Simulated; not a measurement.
# Stack of honeycomb GaP under silicene, unshifted in a perpendicular field, part 2 of 4

Aim: how the stack of honeycomb GaP under silicene, unshifted screens a field along its normal, and what the field does to its bands. A positive field points along +c.

Plane-wave DFT, PBE-D3(BJ), built-in PAW (the session's first sound run).

So far. Step 2 (Relaxation): The lattice constant a goes from 3.885 to 3.813 Å.

## (3) Atoms held, field 0

A sawtooth potential applies the field, turning back in the middle of the vacuum. With the dipole correction the typed value is the field outside the slab. The induced dipole is small, so the SCF threshold is tight.

The cell differs from the one that the last finished run ended in (c 38.750 → 21.567 Å).

input.yaml reads:

```yaml
crystal:
  lattice:
    - [3.8129966458, 0.0, 0.0]
    - [-1.9064983229, 3.3021519598, 0.0]
    - [0.0, 0.0, 21.5672668274]
  atoms:
    - { symbol: P, position: [0.6666666667, 0.3333333333, 0.4172990519] }
    - { symbol: Ga, position: [0.3333333333, 0.6666666667, 0.4533174734] }
    - { symbol: Si, position: [0.6666666667, 0.3333333333, 0.5419034622] }
    - { symbol: Si, position: [0.3333333333, 0.6666666667, 0.5827009481] }
kpoints:
  mp_grid: { grid: [12, 12, 1] }
  band_path:
    path: [[0, 0, 0], [0.5, 0, 0], [0.33333333, 0.33333333, 0], [0, 0, 0]]
    npoints: 16
hamiltonian:
  xc: pbe
  dispersion: d3bj
scf:
  occupations: { method: fermi_dirac, width: 0.02585 }
  convergence: { dr2_threshold: 1.0e-10 }
efield:
  axis: 3
  dipole_correction: true
  ramp_position: 0.97
  ramp_width: 0.06
  amplitude: 0
output:
  dos: { projected: true, e_range: [-6, 5] }
  bader: true
  write_potential: true
  write_density: true
  volumetric_format: npy
  elf: true
```

Run with:

```
$ dft run input.yaml --threads 2 --pin off --max-ram 3072MiB --backend cpu --events-out ev --progress --plain --runs-dir out
```

Numbers of over 12 decimals in the logs are rounded to 6 here.

Output:

```text
[...]
Crystal: 4 atoms, lattice volume = 271.555 Å³
Basis set: ecut = 420 eV, 5353 PW (Γ)
Bands: 17, of which v1, the nominal top of the filled ones, is band 13 counted from 1 (12 counted from 0)
Symmetry: 6 space group operations
[...]
k-points: 19 of 144 (time reversal used)
[...]
SCF iter   1: F=—  HF=-5810.373881 eV  |F-HF|=—  |Δ(HF+E_count)|=         —  Δρ=2.03e-3  dr2=9.89e-2  ethr=1.77e-3  p=0.021 e·Å  D=1.41e-2 V/Å  ΔV_dip=-0.30 eV  dr2_dipole=3.16e-2  V_vac-E_F(+/−)=4.56/4.86 eV  ⟨swp⟩=9.6  Hψ=2411  notcnv=0
efield: sawtooth ramp at fractional position 0.9700 (set: `efield.ramp_position`, or a place that a band, a saddle search or an elastic batch's reference lends), width 0.0600; the density the first Hamiltonian is built on has a dipole p = 0.021 e·Å; the dipole correction subtracts the counter field D = 1.41e-2 V/Å, which shifts the + side's vacuum level by -0.30 eV against the − side's; the planar-averaged density in the ramp window peaks in size at 7.5e-6 e/Å³
[...]
SCF iter   2: F=—  HF=-5810.616538 eV  |F-HF|=—  |Δ(HF+E_count)|=   2.43e-1  Δρ=7.44e-3  dr2=2.47e0  ethr=3.80e-4  p=-0.133 e·Å  D=-8.85e-2 V/Å  ΔV_dip=1.91 eV  dr2_dipole=8.12e-1  V_vac-E_F(+/−)=5.84/3.93 eV  ⟨swp⟩=5.4  Hψ=844  notcnv=0  recentre
[...]
SCF iter  11: F=-5810.362470 eV  HF=-5810.362470 eV  |F-HF|=1.36e-11  |Δ(HF+E_count)|=  2.46e-10  Δρ=1.17e-7  dr2=2.70e-11  ethr=1.00e-12  p=-0.011 e·Å  D=-7.06e-3 V/Å  ΔV_dip=0.15 eV  dr2_dipole=2.30e-14  V_vac-E_F(+/−)=4.96/4.81 eV  ⟨swp⟩=2.6  Hψ=1328  notcnv=0
SCF 1 converged in 11 iterations: F = -5810.362470 eV  dr2 = 2.70e-11
[...]
NSCF: frozen V_eff on 49 k-points
efield: sawtooth ramp at fractional position 0.9700 (kept from the solve that this one continues, or follows in the run), width 0.0600; the density the first Hamiltonian is built on has a dipole p = -0.011 e·Å; the dipole correction subtracts the counter field D = -7.06e-3 V/Å, which shifts the + side's vacuum level by +0.15 eV against the − side's; the planar-averaged density in the ramp window peaks in size at 3.9e-6 e/Å³
WARN: The output density's exchange-correlation potential varies sharply where the density is thin. Do not read a vacuum level from v_tot or v_xc, or from such a field of the output density. On a cell that repeats whose density bears no net charge and no dipole along the vacuum's axis use v_es (v_loc + v_h of the components); under efield.dipole_correction with no amplitude use v_es + v_field, which holds any externa [...]
SCF converged after 11 iterations
Free energy (F): -5810.362470 eV
[...]
Internal energy: -5810.362441 eV  (E = F + TS)
E sigma→0 (E₀):  -5810.362455 eV
Entropy (-TS):   -0.000029 eV (-0.007 meV/atom)
Fermi energy:    -1.380677 eV
Dipole field:    D = -0.007058 V/Å  (p = -0.010592 e·Å, saw-weighted, corrected)
Work function:   Φ+ = 4.9616 eV   Φ− = 4.8094 eV
Levels:          The Fermi level and band energies are counted from a zero that moves with the ramp; work functions are not
[...]
--- Band table (eV; the first three rows and the last of 19) ---
  k-point 0: bands = [... 9 lower, -2.8632, -2.6882, -1.5297, -1.5297, -1.2498, 1.0366, 1.5898, 1.5898]
  k-point 1: bands = [... 9 lower, -3.0296, -2.6250, -2.1814, -1.6719, -0.5198, 1.1974, 1.5057, 1.9177]
  k-point 2: bands = [... 9 lower, -3.4124, -3.4074, -2.4613, -2.0008, -0.1095, 1.2686, 1.6133, 2.2074]
  k-point 18: bands = [... 9 lower, -6.5351, -4.8215, -4.0824, -2.7420, 0.3631, 1.1177, 1.5536, 4.2477]
--- Bader charges: 4 sites ---
  site symbol  charge [e]  shift [e]
     0      P     -0.7577     0.0016
     1     Ga      0.7476     0.0009
     2     Si     -0.0355     0.0092
     3     Si      0.0456     0.0085
  estimated error of the sums over rays = 4.3e-4 e
```

It took 23 s on 2 threads of AMD EPYC 9R14 (Zen 4), shared host; peak memory 0.54 GiB; 45 s of CPU time.

The column dr2 measures how far the density is from self-consistency, as an energy; F and HF (Harris–Foulkes) agree once it is small.

Numbers from this step:

```
dipole along the normal            : -0.01059 e·Å
gap along the path                 : 0.2799 eV
smallest direct gap along the path : 0.2799 eV
step between the vacuum levels     : 0.1522 eV
ionisation energy, upper face      : 5.111 eV
electron affinity, upper face      : 4.831 eV
ionisation energy, lower face      : 4.958 eV
gap, the smaller of path and mesh  : 0.2799 eV
```

Running mean over a fixed 2.7 Å (it still follows the layers) of the planar mean; the ramp of the sawtooth is left out. Electron's electrostatic potential energy less the Fermi level against z:

z (Å), electron's electrostatic potential energy less the Fermi level (eV) and a bar from the least value:
```
        3       4.81 ##############################
        4       4.81 ##############################
        5       4.81 ##############################
        6       4.76 #############################
        7       4.04 ############################
        8      -0.65 ###############
        9      -4.65 ####
       10      -5.87 #
       11      -5.86 #
       12      -6.27 
       13      -3.47 #######
       14       1.99 ######################
       15       4.67 #############################
       16       4.94 ##############################
       17       4.96 ##############################
       18       4.96 ##############################
```

The density of states has structure finer than the step of the table below, so its rows give means over 0.2 eV, whole bins alone (the curve runs from -6 to 2.13 eV). Peaks (eV: height): -3.63: 3.18, -3.24: 8.64, -2.83: 2.98, -1.20: 4.73, -1.09: 6.75, -0.82: 7.86, 1.50: 7.44.

Density of states against energy, zero at the Fermi level of the run, which the smearing sets inside the gap; means over each step:

```csv
energy (eV),density of states (states/eV a cell)
-5.8,1.25
-5.6,1.04
-5.4,1.06
-5.2,1.90
-5.0,2.23
-4.8,1.75
-4.6,1.03
-4.4,0.714
-4.2,0.740
-4.0,0.801
-3.8,1.17
-3.6,2.58
-3.4,2.80
-3.2,4.50
-3.0,1.47
-2.8,2.19
-2.6,1.68
-2.4,1.37
-2.2,1.31
-2.0,1.36
-1.8,1.61
-1.6,1.75
-1.4,1.26
-1.2,3.50
-1.0,3.70
-0.8,3.63
-0.6,0.589
-0.4,0.410
-0.2,0.231
0.0,0
0.2,0.0135
0.4,0.383
0.6,0.715
0.8,0.925
1.0,1.22
1.2,1.57
1.4,2.91
1.6,3.93
1.8,0.983
2.0,0.788
```

Projected DOS per atom over height of the atomic layer and energy from the Fermi level. Layers: P Ga Si Si from below.

Values in states/eV, 22 rows by 4 columns, each cell a mean:
```
0.19 0.15 0.25 0.13
0.93 0.62 1.20 0.48
0.27 0.41 0.48 0.23
0.13 0.28 0.30 0.15
0.05 0.13 0.14 0.07
0.00 0.00 0.00 0.00
0.11 0.01 0.09 0.11
0.69 0.06 0.18 0.78
1.40 0.37 0.32 1.94
0.54 0.22 0.32 0.74
0.55 0.19 0.43 0.44
0.44 0.19 0.35 0.33
0.52 0.25 0.41 0.34
0.69 0.32 0.52 0.31
1.35 0.61 1.04 0.70
0.74 0.44 0.65 0.41
0.25 0.23 0.24 0.12
0.20 0.20 0.21 0.10
0.42 0.27 0.41 0.34
0.65 0.39 0.51 0.53
0.33 0.22 0.25 0.29
0.37 0.31 0.26 0.34
```
Columns: height of the atomic layer (Å) from 9 to 12.6 (not evenly spaced); rows upwards: energy from the Fermi level (eV) from -5.96 to 2.05.

The electronic bands at the labelled points (eV, zero at the Fermi level of the run, which the smearing sets inside the gap):

```csv
point,band 10,band 11,band 12,band 13,band 14,band 15,band 16,band 17
Γ,-1.48,-1.31,-0.15,-0.15,0.13,2.42,2.97,2.97
halfway,-3.20,-2.45,-0.98,-0.89,0.96,2.18,3.08,3.44
M,-3.23,-3.09,-1.55,-1.25,0.29,1.45,2.43,2.97
halfway,-4.32,-3.09,-2.58,-1.25,1.46,2.32,2.98,3.53
K,-5.15,-3.44,-2.70,-1.36,1.74,2.50,2.93,5.63
halfway,-3.49,-3.20,-1.72,-0.81,1.80,2.84,3.26,3.54
Γ,-1.48,-1.31,-0.15,-0.15,0.13,2.42,2.97,2.97
```

The electronic bands as a text plot (rows in eV, shown from -7.6 to 3.0 only):

```
    2.7 |++++++++    +++++     +++  ++++++++++++   ++++++++++++++
    2.3 |++      +++      +++++    +    ++                     ++
    1.9 |           ++            +   +++++++      +++++++
    1.4 |      ++     ++++++++++++++++       ++++++       ++
    1.0 |   +++  ++++           ++                          +
    0.5 |  +         +++++++  ++                             +++
    0.1 |++                 ++                                  +
   -0.3 |******                                             *****
   -0.8 |   *  ***********                     ************* **
   -1.2 |********   ***** *********************       ***********
   -1.7 |*******         *******                    **    *******
   -2.1 |  *   ****             **               ***     *** **
   -2.6 |   *   *  ***            ***  *****    *      **
   -3.0 |    **  ***  *****************     ****    ***     *
   -3.4 |      *    *   *********     *******  *******    **
   -3.9 |            ***         *               ***     *
   -4.3 |       *                 ***          **      **
   -4.8 |        *****               **     ***    ******
   -5.2 |********  *  ***              *****    ***   *  ********
   -5.7 |           *    *                     *    **
   -6.1 |            *    *********************    *
   -6.5 |             **                         **
   -7.0 |               *                      **
   -7.4 |                **********************
         Γ                   M           K                      Γ
```

ELF in the ca plane at fractional y = 0.333, with atoms of P and Si within 0.2 Å of it. It is the smooth field of the valence electrons, not physical close to the nuclei.

Values, 6 rows by 16 columns, each cell a mean:
```
0.00 0.00 0.00 0.03 0.29 0.75 0.79 0.56 0.53 0.76 0.51 0.14 0.02 0.00 0.00 0.00
0.00 0.00 0.00 0.06 0.51 0.88 0.22 0.61 0.51 0.41 0.30 0.03 0.00 0.00 0.00 0.00
0.00 0.00 0.00 0.06 0.47 0.87 0.42 0.62 0.52 0.50 0.35 0.04 0.01 0.00 0.00 0.00
0.00 0.00 0.00 0.01 0.19 0.61 0.75 0.49 0.48 0.78 0.58 0.24 0.04 0.00 0.00 0.00
0.00 0.00 0.00 0.00 0.02 0.12 0.32 0.25 0.27 0.51 0.66 0.54 0.12 0.01 0.00 0.00
0.00 0.00 0.00 0.00 0.04 0.22 0.44 0.30 0.32 0.60 0.66 0.48 0.10 0.00 0.00 0.00
```
Columns run along c (16.0 Å, from fractional 0.13 to 0.87 of the cell), rows up along a (3.8 Å). Atoms in or near the plane, at fractional coordinates: P at (0.42, 0.67), Si at (0.54, 0.67).

Valence density in the ca plane at fractional y = 0.333, with atoms of P and Si within 0.2 Å of it. It is the smooth field of the valence electrons, not physical close to the nuclei.

Ten even steps from '0' (0.00 e/Å³) to '9' (0.68 e/Å³), each cell a mean:
```
00000000000000124675422345542100000000000000
00000000000000148998533445642100000000000000
00000000000000279348744421342100000000000000
00000000000000279338744421342100000000000000
00000000000000259999633444542100000000000000
00000000000000125786422345542100000000000000
00000000000000012344321233432100000000000000
00000000000000001123321122332210000000000000
00000000000000001123321122332210000000000000
00000000000000011333321223432110000000000000
```
Columns run along c (16.0 Å, from fractional 0.13 to 0.87 of the cell), rows up along a (3.8 Å). Atoms in or near the plane, at fractional coordinates: P at (0.42, 0.67), Si at (0.54, 0.67).

Electrostatic potential energy in the ca plane at fractional y = 0.333, with atoms of P and Si within 0.2 Å of it. With pseudopotentials it is smooth inside the atoms' cores, unlike the true potential.

Ten even steps from '0' (-49 eV) to '9' (4 eV), each cell a mean:
```
99999999999999999999878899887789999999999999
99999999999999999997313788742268999999999999
99999999999999999984000488600027999999999999
99999999999999999984000488500027999999999999
99999999999999999996202688731158999999999999
99999999999999999998777899876788999999999999
99999999999999999999988889998888999999999999
99999999999999999999998888999888899999999999
99999999999999999999998888999888899999999999
99999999999999999999998889999888999999999999
```
Columns run along c (16.0 Å, from fractional 0.06 to 0.81 of the cell; values clipped at the 3rd and 97th percentile), rows up along a (3.8 Å). Atoms in or near the plane, at fractional coordinates: P at (0.42, 0.67), Si at (0.54, 0.67).

The gap is 0.28 eV, with the valence edge 5.11 eV and the conduction edge 4.83 eV under the upper vacuum level.

## (4) Single point, field 0.1 V/Å

Edit input.yaml of step 3 so:

```diff
@@ -26,6 +26,4 @@
   ramp_width: 0.06
-  amplitude: 0
+  amplitude: 0.1
 output:
-  dos: { projected: true, e_range: [-6, 5] }
-  bader: true
   write_potential: true
@@ -33,2 +31 @@
   volumetric_format: npy
-  elf: true
```

Output:

```text
[...]
Crystal: 4 atoms, lattice volume = 271.555 Å³
Basis set: ecut = 420 eV, 5353 PW (Γ)
Bands: 17, of which v1, the nominal top of the filled ones, is band 13 counted from 1 (12 counted from 0)
Symmetry: 6 space group operations
[...]
k-points: 19 of 144 (time reversal used)
[...]
--- Band table (eV; the first three rows and the last of 19) ---
  k-point 0: bands = [... 9 lower, -2.8598, -2.6817, -1.5246, -1.5246, -1.2462, 1.0467, 1.5966, 1.5966]
  k-point 1: bands = [... 9 lower, -3.0262, -2.6189, -2.1764, -1.6668, -0.5159, 1.2058, 1.5127, 1.9245]
  k-point 2: bands = [... 9 lower, -3.4089, -3.4030, -2.4547, -1.9958, -0.1048, 1.2692, 1.6282, 2.2061]
  k-point 18: bands = [... 9 lower, -6.5312, -4.8167, -4.0822, -2.7324, 0.3647, 1.1244, 1.5638, 4.2479]
[key lines of the parts left out:]
SCF converged after 15 iterations
Free energy (F): -5810.363532 eV
Fermi energy:    -1.376295 eV
Dipole field:    D = 0.021211 V/Å  (p = 0.031832 e·Å, saw-weighted, corrected)
```

Wall time 7.3 s (2 threads); peak memory 0.52 GiB.

The dipole is 0.0318 e·Å, 0.0424 e·Å from its value without field, and the gap 0.278 eV.

## (5) Single point, field -0.1 V/Å

Edit input.yaml of step 4 so:

```diff
@@ -26,3 +26,3 @@
   ramp_width: 0.06
-  amplitude: 0.1
+  amplitude: -0.1
 output:
```

Output:

```text
[...]
Crystal: 4 atoms, lattice volume = 271.555 Å³
Basis set: ecut = 420 eV, 5353 PW (Γ)
Bands: 17, of which v1, the nominal top of the filled ones, is band 13 counted from 1 (12 counted from 0)
Symmetry: 6 space group operations
[...]
k-points: 19 of 144 (time reversal used)
[...]
--- Band table (eV; the first three rows and the last of 19) ---
  k-point 0: bands = [... 9 lower, -2.8678, -2.6962, -1.5361, -1.5361, -1.2547, 1.0224, 1.5818, 1.5818]
  k-point 1: bands = [... 9 lower, -3.0343, -2.6325, -2.1876, -1.6782, -0.5250, 1.1832, 1.4967, 1.9096]
  k-point 2: bands = [... 9 lower, -3.4172, -3.4130, -2.4694, -2.0071, -0.1155, 1.2646, 1.5938, 2.2067]
  k-point 18: bands = [... 9 lower, -6.5403, -4.8276, -4.0838, -2.7529, 0.3602, 1.1096, 1.5421, 4.2459]
[key lines of the parts left out:]
SCF converged after 15 iterations
Free energy (F): -5810.365651 eV
Fermi energy:    -1.386324 eV
Dipole field:    D = -0.035334 V/Å  (p = -0.053026 e·Å, saw-weighted, corrected)
```

It took 6.8 s on 2 threads; peak memory 0.51 GiB; 13 s of CPU time.

The dipole is -0.0530 e·Å, -0.0424 e·Å from its value without field, and the gap 0.281 eV.

## (6) Atoms held, field 0.5 V/Å

Edit input.yaml of step 5 so:

```diff
@@ -26,3 +26,3 @@
   ramp_width: 0.06
-  amplitude: -0.1
+  amplitude: 0.5
 output:
```

Output:

```text
[...]
Crystal: 4 atoms, lattice volume = 271.555 Å³
Basis set: ecut = 420 eV, 5353 PW (Γ)
Bands: 17, of which v1, the nominal top of the filled ones, is band 13 counted from 1 (12 counted from 0)
Symmetry: 6 space group operations
[...]
k-points: 19 of 144 (time reversal used)
[...]
--- Band table (eV; the first three rows and the last of 19) ---
  k-point 0: bands = [... 9 lower, -2.8596, -2.6713, -1.5170, -1.5170, -1.2449, 1.0187, 1.4082, 1.6106]
  k-point 1: bands = [... 9 lower, -3.0257, -2.6100, -2.1691, -1.6593, -0.5134, 1.1383, 1.5057, 1.7484]
  k-point 2: bands = [... 9 lower, -3.4080, -3.3982, -2.4432, -1.9884, -0.0991, 1.2169, 1.6173, 2.0496]
  k-point 18: bands = [... 9 lower, -6.5286, -4.8100, -4.0944, -2.7064, 0.3579, 1.1370, 1.5902, 4.2320]
[key lines of the parts left out:]
SCF converged after 12 iterations
Free energy (F): -5810.410232 eV
Fermi energy:    -1.371812 eV
Dipole field:    D = 0.134471 V/Å  (p = 0.201803 e·Å, saw-weighted, corrected)
```

Wall time 7 s (2 threads); peak memory 0.52 GiB.

The dipole is 0.202 e·Å, 0.212 e·Å from its value without field, and the gap 0.272 eV.

## (7) Single point, field -0.3 V/Å

Edit input.yaml of step 6 so:

```diff
@@ -26,4 +26,6 @@
   ramp_width: 0.06
-  amplitude: 0.5
+  amplitude: -0.3
 output:
+  dos: { projected: true, e_range: [-6, 5] }
+  bader: true
   write_potential: true
@@ -31 +33,2 @@
   volumetric_format: npy
+  elf: true
```

Output:

```text
[...]
Crystal: 4 atoms, lattice volume = 271.555 Å³
Basis set: ecut = 420 eV, 5353 PW (Γ)
Bands: 17, of which v1, the nominal top of the filled ones, is band 13 counted from 1 (12 counted from 0)
Symmetry: 6 space group operations
[...]
k-points: 19 of 144 (time reversal used)
[...]
k-point 2: bands = [... 9 lower, -3.4307, -3.4281, -2.4899, -2.0235, -0.1314, 1.2453, 1.5400, 2.2001]
  k-point 18: bands = [... 9 lower, -6.5546, -4.8434, -4.0904, -2.7785, 0.3504, 1.0892, 1.5149, 4.2378]
--- Bader charges: 4 sites ---
  site symbol  charge [e]  shift [e]
     0      P     -0.7378     0.0016
     1     Ga      0.7508     0.0009
     2     Si     -0.0389     0.0093
     3     Si      0.0259     0.0087
  estimated error of the sums over rays = 4.2e-4 e
[key lines of the parts left out:]
SCF converged after 14 iterations
Free energy (F): -5810.384753 eV
Fermi energy:    -1.401470 eV
Dipole field:    D = -0.091972 V/Å  (p = -0.138023 e·Å, saw-weighted, corrected)
```

The job ended after 23 s (2 threads; peak memory 0.53 GiB).

The dipole is -0.138 e·Å, -0.127 e·Å from its value without field, and the gap 0.284 eV.

## (8) Response, atoms held

This step: plane-wave DFT, PBE-D3(BJ), built-in PAW; response to a field along the normal, atoms held.

The dipoles give the slope, and the difference of two potentials shows where the field is screened.

Numbers from this step:

```yaml
equivalent_conductor_thickness_p_eps_0ae: 6.098 Å
distance_between_the_outer_atoms: 3.567 Å
```

The dipole of the cell by applied field:

```csv
applied field (V/Å),dipole of the cell (e·Å)
-0.300,-0.138
-0.100,-0.0530
0.000,-0.0106
0.100,0.0318
0.500,0.202
```

Local field over the applied field, running mean. From the potentials at -0.1 and 0.1 V/Å; running mean over 2.5 Å. The local field over applied field by z:

```csv
z (Å),local field over applied field
4.5,0.998
5.0,0.994
5.5,0.984
6.0,0.957
6.5,0.897
7.0,0.780
7.5,0.610
8.0,0.429
8.5,0.260
9.0,0.124
9.5,0.0510
10.0,0.0311
10.5,0.0211
11.0,0.0179
11.5,0.0199
12.0,0.0239
12.5,0.0735
13.0,0.193
13.5,0.352
14.0,0.531
14.5,0.712
15.0,0.853
15.5,0.935
16.0,0.974
16.5,0.990
17.0,0.996
17.5,0.999
```

Electrons, planar mean, per unit field. Induced electron density against z:

```csv
z (Å),induced electron density (e/Å³ per V/Å)
4.5,9.4e-6
5.0,2.7e-5
5.5,7.7e-5
6.0,2.1e-4
6.5,5.3e-4
7.0,0.00126
7.5,0.00260
8.0,0.00370
8.5,0.00212
9.0,9.8e-5
9.5,4.1e-4
10.0,-3.5e-4
10.5,-2.0e-4
11.0,4.7e-4
11.5,3.0e-4
12.0,-4.7e-4
12.5,8.7e-5
13.0,-0.00120
13.5,-0.00347
14.0,-0.00311
14.5,-0.00175
15.0,-7.9e-4
15.5,-3.3e-4
16.0,-1.3e-4
16.5,-4.6e-5
17.0,-1.6e-5
17.5,-5.3e-6
```

The smaller of the gaps on the path and on the k-mesh, counted as 0 under 0.03 eV. Gap against applied field:

```csv
applied field (V/Å),gap (eV)
-0.300,0.284
-0.100,0.281
0.000,0.280
0.100,0.278
0.500,0.272
```

By hand: between -0.1 and 0.1 V/Å the dipole changes by 0.08486 e·Å, a slope of 0.4243 e·Å²/V. A perfect conductor of thickness t has p = ε₀AEt, so t = 180.95 × 0.4243 / 12.591 = 6.10 Å (e/ε₀ = 180.95 V·Å, A in Å²).

The induced dipole is that of a conductor 6.10 Å thick.

(Part 2 of 4 ends here.)

[Logs are printed without paths, hosts, clocks, repeated set-up lines and the standing remarks that a program may print on its own settings, such as how far it seeks lower states.]

[Hosts, paths, dates, database ids (printed as entryN), source tags and the programs' standing remarks are cut or masked in the printed files.]

[Maps of the electrostatic potential energy from the program leave out the sawtooth potential of an applied field or a dipole correction, so their vacuum need not be flat; planar profiles and work functions include it.]
